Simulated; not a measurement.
**What other settings do to the phonons of SnGe (model cell, started as wurtzite)**

Aim: a phonon run on SnGe (model cell, started as wurtzite) at the usual settings, then tests of other inputs against it.

Program: an electronic-structure code. Level of theory: DFT LDA, scalar-relativistic, plane waves, PAW. Results are calculated unless marked as measured.

The structure was built from a prototype and need not be the compound's stable phase.

## Step 1: The structure

It takes space group P6_3mc (No. 186, hexagonal). The conventional cell has a = 4.268 Å, b = 4.268 Å, c = 7.027 Å, α = 90.00°, β = 90.00°, γ = 120.00°. Nearest to Ge lie 4 Sn at 2.62 to 2.63 Å. Nearest to Sn lie 4 Ge at 2.62 to 2.63 Å. Farther neighbours are not listed.

## Step 2: Zone-centre response

The cell comes from relaxations at this level that are not shown. The zone centre comes first: it holds the modes that light can see, as far as symmetry allows. No field response is asked, since the mesh shows no gap.

Contents of input.yaml:

```yaml
crystal:
  lattice:
    - [4.2680191662, -2.9401e-06, 0.0]
    - [-2.1340070369, 3.6962144918, 0.0]
    - [0.0, 0.0, 7.0269472293]
  atoms:
    - { symbol: Ge, position: [0.3333333333, 0.6666666667, 0.0002705026] }
    - { symbol: Ge, position: [0.6666666667, 0.3333333333, 0.5002705026] }
    - { symbol: Sn, position: [0.3333333333, 0.6666666667, 0.3747294974] }
    - { symbol: Sn, position: [0.6666666667, 0.3333333333, 0.8747294974] }
kpoints:
  mp_grid: { grid: [12, 12, 6] }
hamiltonian:
  xc: lda
scf:
  occupations: { method: methfessel_paxton, width: 0.15 }
output:
  eigenvalues: true
phonons:
  method: dfpt
```

Launch:

```
> dft run input.yaml --threads 4 --pin off --max-ram 7168MiB --backend cpu --events-out ev --progress --plain --runs-dir out
```

Numbers of over 12 decimals in the logs are rounded to 6 here.

Log:

```text
Engine: dft, aarch64-unknown-linux-gnu
Pseudopotentials: kind: paw
Pseudopotential: Ge, paw, valence charge 14, recommended cutoff 420 eV (normal), Ge.paw
Pseudopotential: Sn, paw, valence charge 14, recommended cutoff 420 eV (normal), Sn.paw
Functional definition: SPW92
  exchange = slater_x
  correlation = pw_c
Crystal: 4 atoms, lattice volume = 110.854 Å³
Basis set: ecut = 420 eV, 2177 PW (Γ), exchange–correlation on 60×60×96 points (8 copies of the dense FFT grid, shifted against one another)
Bands: 34, of which v1, the nominal top of the filled ones, is band 28 counted from 1 (27 counted from 0)
Symmetry: 12 space group operations
k-points: 242 of 864 (irreducible under 2 space group operations, time reversal used)
Non-local potential: Ge, projectors of the file, l = 0: 2, l = 1: 2, l = 2: 3, l = 3: 1
Non-local potential: Sn, projectors of the file, l = 0: 2, l = 1: 2, l = 2: 2, l = 3: 2
PAW form: soft (Blöchl's): semilocal exchange-correlation on the pseudo side does not see the compensation charge
PAW frozen core: Ge, regenerated for the run's functional, and the local potential with it (the file was generated under x = pbe(κ = 0.804, μ = 0.219515), c = pbe(β = 0.066725))
PAW frozen core: Sn, regenerated for the run's functional, and the local potential with it (the file was generated under x = pbe(κ = 0.804, μ = 0.219515), c = pbe(β = 0.066725))
PAW one-centre angular grid: Ge, 590 points (default); XC on 64 Gauss nodes
PAW one-centre angular grid: Sn, 590 points (default); XC on 64 Gauss nodes
Initial density: superposition of atomic densities (neutral atoms: chi_scale 0, normalization atom), corrected by the library's trained network
Initial wavefunctions: pseudopotential atomic-orbital guess
Functional: x = slater, c = lda
SCF iter   1: F=—  HF=-20190.288019 eV  |F-HF|=—  |Δ(HF+E_count)|=         —  Δρ=5.58e-3  dr2=1.43e-2  ethr=1.77e-3  ⟨swp⟩=6.2  Hψ=34094  notcnv=0
preconditioner: auto → Kerker (q_TF=auto, 2.435 Å⁻¹)  [metal: Δε(μ)=0.052 eV  Ē_g=20.944 eV  σ=0.150 eV  W_gap=0.29  n_scr=22 (ndim 8)  ℏωp=26.4 eV  f_vac=0.074  D(μ)=0.14/eV (n_scr^D=0)]
SCF iter   2: F=—  HF=-20190.280253 eV  |F-HF|=—  |Δ(HF+E_count)|=   7.77e-3  S|Δr|=    0.00e0  Δρ=3.04e-3  dr2=4.43e-3  ethr=2.55e-5  ⟨swp⟩=2.1  Hψ=13728  notcnv=0
SCF iter   3: F=—  HF=-20190.279156 eV  |F-HF|=—  |Δ(HF+E_count)|=   1.10e-3  S|Δr|=    0.00e0  Δρ=4.48e-4  dr2=2.31e-4  ethr=7.91e-6  ⟨swp⟩=3.0  Hψ=17132  notcnv=0
SCF iter   4: F=—  HF=-20190.279171 eV  |F-HF|=—  |Δ(HF+E_count)|=   1.48e-5  S|Δr|=    0.00e0  Δρ=3.51e-4  dr2=6.74e-5  ethr=4.12e-7  ⟨swp⟩=2.0  Hψ=14718  notcnv=0
SCF iter   5: F=—  HF=-20190.279080 eV  |F-HF|=—  |Δ(HF+E_count)|=   9.12e-5  S|Δr|=    0.00e0  Δρ=9.71e-5  dr2=1.12e-5  ethr=1.20e-7  ⟨swp⟩=2.0  Hψ=14718  notcnv=0
SCF iter   6: F=—  HF=-20190.279079 eV  |F-HF|=—  |Δ(HF+E_count)|=   1.48e-6  S|Δr|=    0.00e0  Δρ=3.65e-5  dr2=2.56e-6  ethr=1.99e-8  ⟨swp⟩=2.1  Hψ=12412  notcnv=0
SCF iter   7: F=—  HF=-20190.279076 eV  |F-HF|=—  |Δ(HF+E_count)|=   2.06e-6  S|Δr|=    0.00e0  Δρ=1.66e-5  dr2=4.50e-7  ethr=4.57e-9  ⟨swp⟩=2.0  Hψ=14794  notcnv=0
SCF iter   8: F=—  HF=-20190.279076 eV  |F-HF|=—  |Δ(HF+E_count)|=   1.18e-7  S|Δr|=    0.00e0  Δρ=3.99e-6  dr2=3.44e-8  ethr=8.03e-10  ⟨swp⟩=2.0  Hψ=14718  notcnv=0
SCF iter   9: F=—  HF=-20190.279076 eV  |F-HF|=—  |Δ(HF+E_count)|=   8.40e-9  S|Δr|=    0.00e0  Δρ=1.14e-6  dr2=2.72e-9  ethr=6.14e-11  ⟨swp⟩=2.0  Hψ=14728  notcnv=0
SCF iter  10: F=—  HF=-20190.279076 eV  |F-HF|=—  |Δ(HF+E_count)|=  4.51e-10  S|Δr|=    0.00e0  Δρ=4.23e-7  dr2=2.84e-10  ethr=4.85e-12  ⟨swp⟩=2.0  Hψ=12298  notcnv=0
SCF iter  11: F=—  HF=-20190.279076 eV  |F-HF|=—  |Δ(HF+E_count)|=  4.00e-11  S|Δr|=    0.00e0  Δρ=1.10e-7  dr2=2.26e-11  ethr=1.00e-12  ⟨swp⟩=1.0  Hψ=7940  notcnv=0
SCF iter  12: F=-20190.279076 eV  HF=-20190.279076 eV  |F-HF|=0.00e0  |Δ(HF+E_count)|=  3.64e-12  S|Δr|=    0.00e0  Δρ=2.71e-8  dr2=9.13e-13  ethr=1.00e-12  ⟨swp⟩=9.9  Hψ=37571  notcnv=0
SCF 1 converged in 12 iterations: F = -20190.279076 eV  dr2 = 9.13e-13
  greatest PAW one-centre occupation: 0.998 electrons in one spin orbital (limit 2), on the Ge atom at site 0 (counted from 0), in its partial waves of l = 2
DFPT response loops at Γ: preconditioner auto → Kerker (q_TF=auto, 2.435 Å⁻¹) (partly filled bands, converged f_vac=0.068); β = 1.00, the filter's whole step (`scf.mixing.beta` (0.50) is not read by the response loops under this deck's `scf.mixing.preconditioner`; to damp them name `kerker` or `kerker_dos`, under which they read `scf.mixing.beta`, and type it under 1.00, their step now; both keys bind the ground state too); Broyden in place of MSR1
SCF converged after 12 iterations
Stability not checked: this state was not tested for a lower state beside it, because cold or Methfessel-Paxton smearing, or corrected tetrahedra, fill the levels in a way that the test cannot read (fill_not_monotonic; see scf.lower_state_search)
Free energy (F): -20190.279076 eV
Harris-Foulkes:  -20190.279076 eV  (|F-HF|=0.00e0)
Internal energy: -20190.279516 eV  (E = F + TS)
E sigma→0 (E₀):  -20190.279186 eV
Entropy (-TS):   0.000440 eV (0.110 meV/atom)
Fermi energy:    8.169555 eV
--- Per-component energies (eV) ---
  E_band       = -553.107662
  E_kinetic    = 601.917915
  E_local      = -7301.704273  (includes V_loc(G=0)·N_el)
  E_nonlocal   = 787.271019
  E_hartree    = 3517.859737
  E_xc         = -907.729486
  E_vxc        = -326.860752  (∫ρ·V_xc dr)
  E_paw        = -11875.591867  (= ΣΔE_a)
  E_vpaw       = -1349.451645  (= ΣTr[D̂ρ^β])
  E_aug_tail   = 0.000613  (compensation charges beyond the density's cutoff)
  E_ewald      = -5016.969623
  E_core_change = 4.666449  (= ΣΔE_core)
  E_smearing   = 0.000440  (= −TS)
  E_closure    = 0.000000  (closes the sum)
  Σ components = -20190.279076   (vs F -20190.279076, Δ=0.00e0)
--- Band table (eV; the first three rows and the last of 242) ---
  k-point 0: bands = [... 24 lower, 6.8179, 7.5338, 7.8698, 8.0582, 8.2777, 8.2777, 10.3194, 10.3194, ... 2 higher]
  k-point 1: bands = [... 24 lower, 6.8861, 6.8861, 7.9492, 8.1194, 8.1194, 8.8730, 10.4773, 10.4773, ... 2 higher]
  k-point 2: bands = [... 24 lower, 7.0849, 7.0849, 7.7686, 7.7686, 8.1832, 8.9451, 10.8477, 10.8477, ... 2 higher]
  k-point 241: bands = [... 24 lower, 4.7794, 4.7794, 6.0899, 6.0899, 9.4946, 9.4946, 11.9449, 11.9449, ... 2 higher]
--- Phonons (Γ-DFPT): 4 representative perturbations + reference, on 242 of 864 k-points (Σ response iterations 12) ---
  k mesh reduced under 2 symmetry operations, with k and −k counted as one. Each operation leaves every solved perturbation unchanged. A smaller set is not used because it would not reduce the number of displacements times k-points to solve
  ASR residual: 6.261e-5 → 0.000e0 eV/Å²; symmetrization residual: 1.985e-4 eV/Å²
  ASR residual per site (eV/Å²): 6.26e-5 6.26e-5 3.66e-5 3.66e-5
  Γ frequencies (cm⁻¹): 0.00 0.00 0.00 36.97 36.97 158.23 207.70 226.98 226.98 237.22 237.22 238.26
  non-analytic LO–TO correction: not included (Born effective charges unavailable; polar crystals: no LO–TO splitting at Γ)
```

Run time: 1.9 min. Hardware: 4 threads of Arm Neoverse V2, shared host; peak memory 3 GiB.

Numbers from this step:

```yaml
volume_per_atom: 27.71 Å³
gap_on_the_k_mesh: 0 eV
sum_rule_residual_before_enforcement: 6.26e-5 eV/Å²
point_group: 6mm
highest_optical_mode_at_the_zone_centre_no_lo_to_term: 238.3 cm⁻¹
lowest_optical_zone_centre_mode: 36.97 cm⁻¹
```

Patterns of degenerate modes are one choice out of their space. The modes at Γ (shares of kinetic energy by element, %):

```tsv
mode	frequency (cm⁻¹)	symmetry	Ge %	Sn %
1	0.0	acoustic	38	62
2	0.0	acoustic	38	62
3	0.0	acoustic	38	62
4	37.0	E2	37	63
5	37.0	E2	37	63
6	158.2	B1	9	91
7	207.7	B1	91	9
8	227.0	E2	62	38
9	227.0	E2	62	38
10	237.2	E1	62	38
11	237.2	E1	62	38
12	238.3	A1	62	38
```

Displacements in mode 5 (37.0 cm⁻¹), the largest set to 1:
```
Ge1  0.99 -0.16  0.00
Ge2 -0.99  0.16  0.00
Sn3 -1.00  0.16  0.00
Sn4  1.00 -0.16  0.00
```

Displacements in mode 12 (238.3 cm⁻¹), the largest set to 1:
```
Ge1  0.00  0.00  1.00
Ge2  0.00  0.00  1.00
Sn3  0.00  0.00 -0.61
Sn4  0.00  0.00 -0.61
```

Before it was imposed, the acoustic sum rule was missed by 6.3e-5 eV/Å². Small misses are needed for a sound result but don't prove that mesh and cutoff are converged. The lowest optical mode is real, 37.0 cm⁻¹.

## Step 3: Response at finite wavevector

The mesh has a single point along some directions, so zone-edge points there are not solved. Linear response on a 2×2×1 q mesh gives force constants as far as a supercell of that size would.

input.yaml: that of step 2 with these lines changed.

```diff
@@ -20 +20,9 @@
   method: dfpt
+  qmesh: [2, 2, 1]
+  temperatures: { t_max: 1000, t_step: 50 }
+  qpath:
+    path:
+      - [[0.0, 0.0, 0.0], [0.5, 0.0, 0.0], [0.33333333, 0.33333333, 0.0], [0.0, 0.0, 0.0], [0.0, 0.0, 0.5], [0.5, 0.0, 0.5], [0.33333333, 0.33333333, 0.5], [0.0, 0.0, 0.5]]
+      - [[0.5, 0.0, 0.5], [0.5, 0.0, 0.0]]
+      - [[0.33333333, 0.33333333, 0.5], [0.33333333, 0.33333333, 0.0]]
+    npoints: 10
```

Log:

```text
[...]
Crystal: 4 atoms, lattice volume = 110.854 Å³
Basis set: ecut = 420 eV, 2177 PW (Γ), exchange–correlation on 60×60×96 points (8 copies of the dense FFT grid, shifted against one another)
Bands: 34, of which v1, the nominal top of the filled ones, is band 28 counted from 1 (27 counted from 0)
Symmetry: 12 space group operations
k-points: 76 of 864 (time reversal used)
[...]
SCF iter   1: F=—  HF=-20190.288032 eV  |F-HF|=—  |Δ(HF+E_count)|=         —  Δρ=5.58e-3  dr2=1.43e-2  ethr=1.77e-3  ⟨swp⟩=6.2  Hψ=10678  notcnv=0
[...]
SCF iter  12: F=-20190.279076 eV  HF=-20190.279076 eV  |F-HF|=7.28e-12  |Δ(HF+E_count)|=  1.82e-11  S|Δr|=    0.00e0  Δρ=2.67e-8  dr2=8.97e-13  ethr=1.00e-12  ⟨swp⟩=9.6  Hψ=11617  notcnv=0
SCF 1 converged in 12 iterations: F = -20190.279076 eV  dr2 = 8.97e-13
[...]
phonons: the bands overlap, so this run is a metal and interpolates without the dipole-dipole term. If the crystal is really an insulator or semiconductor, its LO-TO splitting is missing
NSCF: frozen V_eff on 76 k-points
[...]
DFPT response loops at q = (0, 0, 0) (fractional): preconditioner auto → Kerker (q_TF=auto, 2.435 Å⁻¹) (partly filled bands, converged f_vac=0.068); β = 1.00, the filter's whole step (`scf.mixing.beta` (0.50) is not read by the response loops under this deck's `scf.mixing.preconditioner`; to damp them name `kerker` or `kerker_dos`, under which they read `scf.mixing.beta`, and type it under 1.00, their step now; both keys bind the ground state too); Broyden in place of MSR1
[...]
SCF converged after 12 iterations
[...]
Free energy (F): -20190.279076 eV
[...]
Internal energy: -20190.279516 eV  (E = F + TS)
E sigma→0 (E₀):  -20190.279186 eV
Entropy (-TS):   0.000440 eV (0.110 meV/atom)
Fermi energy:    8.169555 eV
[...]
--- Band table (eV; the first three rows and the last of 76) ---
  k-point 0: bands = [... 24 lower, 6.8179, 7.5338, 7.8698, 8.0582, 8.2777, 8.2777, 10.3194, 10.3194, ... 2 higher]
  k-point 1: bands = [... 24 lower, 6.8861, 6.8861, 7.9492, 8.1194, 8.1194, 8.8730, 10.4773, 10.4773, ... 2 higher]
  k-point 2: bands = [... 24 lower, 7.0849, 7.0849, 7.7686, 7.7686, 8.1832, 8.9451, 10.8477, 10.8477, ... 2 higher]
  k-point 75: bands = [... 24 lower, 4.3067, 4.3067, 6.3234, 6.3234, 9.2456, 9.2456, 11.9041, 11.9041, ... 2 higher]
--- Phonons (Γ-DFPT): 4 representative perturbations + reference (Σ response iterations 12) ---
  ASR residual: 4.257e-5 → 0.000e0 eV/Å²; symmetrization residual: 1.029e-5 eV/Å²
  ASR residual per site (eV/Å²): 4.26e-5 4.26e-5 2.50e-5 2.50e-5
[...]
--- Phonons (arbitrary-q DFPT): 2 irreducible q on the 2×2×1 mesh ---
  q = [0.0000, 0.0000, 0.0000] (star 1, of the zone-centre solve; hermiticity 9.77e-7, symmetrization 4.88e-7): 0.00 0.00 0.00 36.97 36.97 158.23 207.70 226.98 226.98 237.22 237.22 238.26
  q = [0.0000, -0.5000, 0.0000] (star 3, 6 solved perturbations in 2228 linear systems a pass and spin channel, the states on 436 of 864 k-point pairs; hermiticity 2.62e-6, symmetrization 1.88e-6): 39.94 47.16 69.00 72.28 132.84 150.75 195.77 202.39 222.93 226.25 231.44 233.44
  sum rule: each row above includes the acoustic sum rule's correction from the zone centre's row sums; it moved no ω² by more than (0.40 cm⁻¹)²
  mesh force constants: q→R imaginary residual 1.83e-17; ASR residual 4.257e-5 → 0.000e0 eV/Å²; symmetrization residual 1.066e-14 eV/Å²
  interpolated dispersion: 93 rows × 12 modes
  density of states and harmonic sums: on the 18×18×9 q-mesh, interpolated from the force constants of a 2×2×1 supercell (no non-analytic term)
  largest difference from the sums on the solved wave vectors: F 1.72e-1 eV, S 2.36e-4 and C_V 6.45e-5 eV/K
  zero-point energy: 0.111776 eV/cell   skipped modes (ω ≤ 0): 3   left out of the sums: 8.57e-5 of the cell's modes: C_V's classical limit lies that fraction below 3 k_B per atom; for a crystal, a wire or a layer, F and S can be off by more, and a phonons.interpolated_qmesh denser along its periods is the remedy for the sampling
```

Elapsed: 4.9 min, on 4 threads; peak memory 3.7 GiB; 19 min of CPU time.

This step gave:

```yaml
sum_rule_residual_before_enforcement: 4.26e-5 eV/Å²
lowest_mode_on_the_q_mesh_acoustic_modes_at_gamma_apart: 36.97 cm⁻¹
highest_frequency_at_a_solved_wavevector_no_lo_to_term_at_gamma: 238.3 cm⁻¹
```

Frequencies (cm⁻¹) solved at each irreducible wavevector; negative means imaginary. Frequencies by wavevector, by row:

```tsv
q in reciprocal lattice units	star	mode 1	mode 2	mode 3	mode 4	mode 10	mode 11	mode 12
0 0 0	1	0	0	0	37	237.2	237.2	238.3
0 -0.5 0	3	39.9	47.2	69	72.3	226.2	231.4	233.4
```

Symmetry leaves 2 wavevectors to solve. The lowest mode among them, the acoustic zeros apart, lies at Γ and is real, 37.0 cm⁻¹.

## Step 4: Test: another q mesh

The change under test: another q mesh. The response couples k to k + q. Against the base run the input also has a cap on SCF iterations.

input.yaml: that of step 3 with these lines changed.

```diff
@@ -16,2 +16,3 @@
   occupations: { method: methfessel_paxton, width: 0.15 }
+  max_iter: 70
 output:
@@ -20,3 +21,3 @@
   method: dfpt
-  qmesh: [2, 2, 1]
+  qmesh: [5, 5, 5]
   temperatures: { t_max: 1000, t_step: 50 }
```

Log:

```text
Warning: phonons: the dynamical matrix that this run interpolates holds no multipole term above the dipole-dipole one, and a site of this crystal is no centre of inversion, so its interpolated transverse optical and acoustic branches and sound speeds can stay off near Gamma, and the density of states and the thermodynamics with them. What a run solves at a wave vector of phonons.qpoints, Gamma apart, where the deck admits one, is free of this, and under fd what a larger phonons.supercell samples
Warning: the 12x12x6 k mesh does not hold 124 of the 125 requested q, among them q = (0, 0, 0.2) of phonons.qmesh (the mesh's divisions times q: (0, 0, 1.200000)), which it misses, and the deck smears. If the converged state has partly filled bands (fractional occupations, or a band filled at one k or k + q and empty at another: a metal; a gapped crystal whose smearing reaches a band edge, as Fermi-Dirac does for a gap under about twenty widths; or one whose k mesh leaves the Fermi level beyond a band edge at some k + q) the run will refuse this, after the SCF or at the pair pass of the first q whose k + q partners show such bands. [rest of the remark cut]
Warning: the 12x12x6 k mesh does not hold 124 of the 125 requested q, among them q = (0, 0, 0.2) of phonons.qmesh (the mesh's divisions times q: (0, 0, 1.200000)), which it misses. Where each spin channel of the converged state fills one whole number of bands, its own, at every k and k + q (a gapped crystal under scf.occupations.method: fixed, without spin polarisation, is such a state), the run solves such a q all t [...]
Engine: dft, aarch64-unknown-linux-gnu
Pseudopotentials: kind: paw
Pseudopotential: Ge, paw, valence charge 14, recommended cutoff 420 eV (normal), Ge.paw
Pseudopotential: Sn, paw, valence charge 14, recommended cutoff 420 eV (normal), Sn.paw
Functional definition: SPW92
  exchange = slater_x
  correlation = pw_c
Crystal: 4 atoms, lattice volume = 110.854 Å³
Basis set: ecut = 420 eV (smoothed over ±3.0 %; plane waves to 437.0 eV, density to 1747.9 eV), 2309 PW (Γ), exchange–correlation on 60×60×96 points (8 copies of the dense FFT grid, shifted against one another)
Bands: 34, of which v1, the nominal top of the filled ones, is band 28 counted from 1 (27 counted from 0)
Symmetry: 12 space group operations
k-points: 242 of 864 (irreducible under 2 space group operations, time reversal used)
Non-local potential: Ge, projectors of the file, l = 0: 2, l = 1: 2, l = 2: 3, l = 3: 1
Non-local potential: Sn, projectors of the file, l = 0: 2, l = 1: 2, l = 2: 2, l = 3: 2
PAW form: soft (Blöchl's): semilocal exchange-correlation on the pseudo side does not see the compensation charge
[...]
SCF 2 converged in 10 iterations: F = -20190.279055 eV  dr2 = 3.50e-14
phonons: the bands overlap, so this run is a metal and interpolates without the dipole-dipole term. If the crystal is really an insulator or semiconductor, its LO-TO splitting is missing
DFPT response loops at Γ: preconditioner auto → Kerker (q_TF=auto, 2.435 Å⁻¹) (partly filled bands, converged f_vac=0.067); β = 1.00, the filter's whole step (`scf.mixing.beta` (0.50) is not read by the response loops under this deck's `scf.mixing.preconditioner`; to damp them name `kerker` or `kerker_dos`, under which they read `scf.mixing.beta`, and type it under 1.00, their step now; both keys bind the ground state too); Broyden in place of MSR1
Step failed. What follows is not a result of the run: it is the report of the last solve that finished, which converged after 12 SCF iterations.
Free energy (F): -20190.279055 eV
Harris-Foulkes:  -20190.279055 eV  (|F-HF|=0.00e0)
Internal energy: -20190.279494 eV  (E = F + TS)
E sigma→0 (E₀):  -20190.279165 eV
Entropy (-TS):   0.000440 eV (0.110 meV/atom)
Fermi energy:    8.169557 eV
Step filling:    the computed levels leave a gap of 0.0000 eV = 0.0 smearing widths at the electron count; against every level under it full and every level over it empty, smearing changes F+E_penalty+E_count by -0.068 meV and its σ→0 estimate by -0.178 meV
--- Per-component energies (eV) ---
  E_band       = -553.108212
  E_kinetic    = 601.917478
  E_local      = -7301.704630  (includes V_loc(G=0)·N_el)
  E_nonlocal   = 787.272685
  E_hartree    = 3517.860475
  E_xc         = -907.729397
  E_vxc        = -326.860649  (∫ρ·V_xc dr)
  E_paw        = -11875.593073  (= ΣΔE_a)
  E_vpaw       = -1349.454145  (= ΣTr[D̂ρ^β])
  E_aug_tail   = 0.000141  (compensation charges beyond the density's cutoff)
  E_ewald      = -5016.969623
  E_core_change = 4.666449  (= ΣΔE_core)
  E_smearing   = 0.000440  (= −TS)
  E_closure    = 0.000000  (closes the sum)
  Σ components = -20190.279055   (vs F -20190.279055, Δ=0.00e0)
--- Band table (eV; the first three rows and the last of 242) ---
  k-point 0: bands = [... 24 lower, 6.8179, 7.5338, 7.8698, 8.0582, 8.2777, 8.2777, 10.3194, 10.3194, ... 2 higher]
  k-point 1: bands = [... 24 lower, 6.8862, 6.8862, 7.9492, 8.1194, 8.1194, 8.8730, 10.4773, 10.4773, ... 2 higher]
  k-point 2: bands = [... 24 lower, 7.0849, 7.0849, 7.7686, 7.7686, 8.1832, 8.9451, 10.8477, 10.8477, ... 2 higher]
  k-point 241: bands = [... 24 lower, 4.7794, 4.7794, 6.0899, 6.0899, 9.4946, 9.4946, 11.9449, 11.9449, ... 2 higher]
End of that report.
Error: the 12x12x6 k mesh cannot serve 124 of the 125 requested q, among them q = (0, 0, 0.2) of phonons.qmesh (the mesh's divisions times q: (0, 0, 1.200000)), which it misses, and this state has partly filled bands (fractional occupations, or a band filled at one k or k + q and empty at another: a metal; a gapped crystal whose smearing reaches a band edge, as Fermi-Dirac does for a gap under about twenty widths; or one whose k mesh leaves the Fermi level beyond a band edge at some k + q). For such a state the DFPT dynamical matrix is right only where every k + q is again a mesh point; [rest of the remark cut]
```

The job ended after 42 s (4 threads; peak memory 1.8 GiB).

The run ended with an error after its SCF cycle had converged; no result of it is taken.

The fault put into the input: a q mesh that the k mesh doesn't hold.

(Continued in part 2 of 2.)

[Logs are printed without paths, hosts, clocks, repeated set-up lines and the standing remarks that a program may print on its own settings, such as how far it seeks lower states.]

[Hosts, paths, dates, database ids (printed as entryN), source tags and the programs' standing remarks are cut or masked in the printed files.]
